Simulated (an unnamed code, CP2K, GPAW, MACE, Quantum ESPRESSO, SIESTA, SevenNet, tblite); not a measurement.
# Quantum ESPRESSO runs on coherent Mg-rich inclusion in Li2O (96 atoms), part 2 of 2

Wanted: Quantum ESPRESSO inputs and outputs for coherent Mg-rich inclusion in Li2O (96 atoms), checked against a plane-wave reference.

Program: Quantum ESPRESSO 7.5; the method stands at each step. Banners, paths, timers and routine set-up lines are dropped from the logs unmarked, and long logs keep their key lines alone; longer cuts are marked.

So far. Step 2 (PBE, sssp-1.3.0-efficiency, 60/480 Ry): Forces lie 1.4 % from the reference's. Step 3 (PBE, sssp-1.3.0-efficiency, 30/240 Ry): Against the first run (1.4 %), the force difference from the reference is 2.6 %: the cutoff matters here.

### Step 4. PBE, gbrv-1.5, 40/200 Ry

Method: Kohn-Sham DFT, PBE, GBRV 1.5 ultrasoft pseudopotentials, plane waves.

The pseudopotential files are exchanged too: ./pseudo now holds the set gbrv-pbe-1.5.

pw.in

```
&control
  calculation = 'scf'
  pseudo_dir = './pseudo'
  outdir = './tmp'
  disk_io = 'none'
  tprnfor = .true.
  tstress = .true.
/
&system
  ibrav = 0
  nat = 96
  ntyp = 3
  ecutwfc = 40
  ecutrho = 200
  nosym = .true.
  occupations = 'smearing'
  smearing = 'fd'
  degauss = 0.003675
/
&electrons
  conv_thr = 4.8e-07
  electron_maxstep = 100
  mixing_beta = 0.2
  mixing_mode = 'local-TF'
  diagonalization = 'david'
/
ATOMIC_SPECIES
O 15.999 O.upf
Li 6.940 Li.upf
Mg 24.305 Mg.upf
CELL_PARAMETERS angstrom
9.22000 0.00000 0.00000
0.00000 9.22000 0.00000
0.00000 0.00000 9.22000
ATOMIC_POSITIONS crystal
[... 96 atom lines left out: the same atoms as in the first run ...]
K_POINTS gamma
```

Run with:

```
OMP_NUM_THREADS=1 mpirun -np 2 pw.x -in pw.in > output.txt
```

The log of the run:

```text
[banner, memory and clock lines left out]
Program PWSCF
     gamma-point specific algorithms are used
     bravais-lattice index     =            0
     lattice parameter (alat)  =      17.4233  a.u.
     unit-cell volume          =    5289.1924 (a.u.)^3
[... lines left out ...]
     number of k points=     1  Fermi-Dirac smearing, width (Ry)=  0.0037
[... lines left out ...]
     total energy              =   -2864.42386062 Ry
[... lines left out ...]
     total energy              =   -2832.25608412 Ry
[... lines left out ...]
     total energy              =   -2850.11014262 Ry
[... lines left out ...]
     total energy              =   -2852.90562226 Ry
[... lines left out ...]
     total energy              =   -2852.90562268 Ry
[... lines left out ...]
     the Fermi energy is     8.4473 ev
!    total energy              =   -2852.90562243 Ry
     estimated scf accuracy    <       0.00000047 Ry
     smearing contrib. (-TS)   =      -0.00270588 Ry
     internal energy E=F+TS    =   -2852.90291655 Ry
     The total energy is F=E-TS. E is the sum of the following terms:
     one-electron contribution =   -1884.85507235 Ry
     hartree contribution      =    1033.27982815 Ry
     xc contribution           =    -570.03358144 Ry
     ewald contribution        =   -1431.29409090 Ry
     convergence has been achieved in  23 iterations
     Forces acting on atoms (cartesian axes, Ry/au):
     atom    1 type  1   force =    -0.00775282   -0.01352968   -0.00703458
     atom    2 type  2   force =     0.00612513   -0.00330050    0.00525521
     atom    3 type  3   force =    -0.10204370   -0.06064704   -0.09298580
[...]
atom   95 type  2   force =     0.00597407   -0.00694518    0.01557122
     atom   96 type  2   force =     0.00328362   -0.00354233    0.02076944
     Total force =     0.487687     Total SCF correction =     0.002222
     Computing stress (Cartesian axis) and pressure
          total   stress  (Ry/bohr**3)                   (kbar)     P=      127.69
   0.00088794  -0.00000012  -0.00000594          130.62       -0.02       -0.87
  -0.00000012   0.00086226   0.00000359           -0.02      126.84        0.53
  -0.00000594   0.00000359   0.00085387           -0.87        0.53      125.61
     Message from routine punch:
     Nothing written, as per user request (disk_io='none')
```

Hardware: 2 MPI ranks of Arm Neoverse V1, shared host.

Against the reference:

```yaml
r_m_s_force_component: 0.7389 eV/Å
r_m_s_difference_of_force_components: 3.185 meV/Å
longest_difference_of_force_vectors: 15.42 meV/Å
force_difference_over_r_m_s_force: 0.432 %
slope_of_forces_against_the_reference_s: 1.002
correlation_of_force_components: 1
pressure: 12.77 GPa
pressure_difference: 0.0427 GPa
```

Against the first run (1.4 %), the force difference from the reference is 0.43 %.

The run ends at a pressure of 12.77 GPa, with forces up to 3.9 eV/Å.

### Step 5. All runs compared

Differences are against the plane-wave reference, forces as r.m.s. over components; share is that over the reference's r.m.s. force, slope the least-squares factor from reference forces to these. Total energies of different programs have different zeros and aren't compared.

```
                                              run  Δ force, r.m.s. (meV/Å)  share (%)  slope  Δ pressure (GPa)  cores  CPU time  memory (GiB)
                                        reference                        -          -      -                 -      4      40 s           1.0
         QE PBE, sssp-1.3.0-efficiency, 60/480 Ry                     10.2       1.38  1.010            -0.184      4         -             -
QE PBE, sssp-1.3.0-efficiency, 30/240 Ry (coarse)                     19.1       2.59  1.018             -28.8      2         -             -
                      QE PBE, gbrv-1.5, 40/200 Ry                     3.19      0.432  1.002            0.0427      2         -             -
```

Rows marked coarse were listed beforehand as settings not expected to be converged; some can still land near the reference.

CPU time is summed over cores on a shared host, where runs went side by side, so it is rough. Memory under MPI is the largest rank's times the ranks.

Within one program, basis, potentials and functional, energies share a zero. Each run against its twin at the usual cutoff or grid and solver:

```
                                     run                              twin  Δ energy (meV/atom)  Δ force, r.m.s. (meV/Å)
QE PBE, sssp-1.3.0-efficiency, 30/240 Ry  sssp-1.3.0-efficiency, 60/480 Ry                  276                     13.7
```

### Step 6. Outcome

```json
{
  "nearest in forces": "QE PBE, gbrv-1.5, 40/200 Ry, 0.43 %"
}
```

In words: PBE on plane waves or a grid with other potentials, cutoffs or grids, coarse settings apart, differs from the reference by 0.43 % (QE PBE, gbrv-1.5, 40/200 Ry) to 1.4 % (QE PBE, sssp-1.3.0-efficiency, 60/480 Ry) of the r.m.s. force; this holds the reference's own error, so differences of a few per cent don't tell which side is nearer the exact PBE result (QE's 60 Ry are 816 eV, against the reference's 420 eV). Runs with settings chosen to be coarse differ by 2.6 % (QE PBE, sssp-1.3.0-efficiency, 30/240 Ry), their programs' other errors included. In pressure, QE PBE, sssp-1.3.0-efficiency, 30/240 Ry misses by -28.8 GPa, at the same functional; a cutoff this low leaves a large Pulay stress. The potentials hold different valence shells: 440 electrons in the reference, 376 in Quantum ESPRESSO with SSSP; this bears on differences. The reference's pressure of 13 GPa says that the cell would expand at this level of theory. The electronic-structure runs sample only Γ, in a cell whose shortest periodic width is 9 Å.

[Also dropped from logs without a mark: logging warnings of Python, and SIESTA's first energy breakdown and zero terms.]

[Logs are printed without paths, hosts, clocks, repeated set-up lines and the standing remarks that a program may print on its own settings, such as how far it seeks lower states.]

[Hosts, paths, dates, database ids (printed as entryN), source tags and the programs' standing remarks are cut or masked in the printed files.]
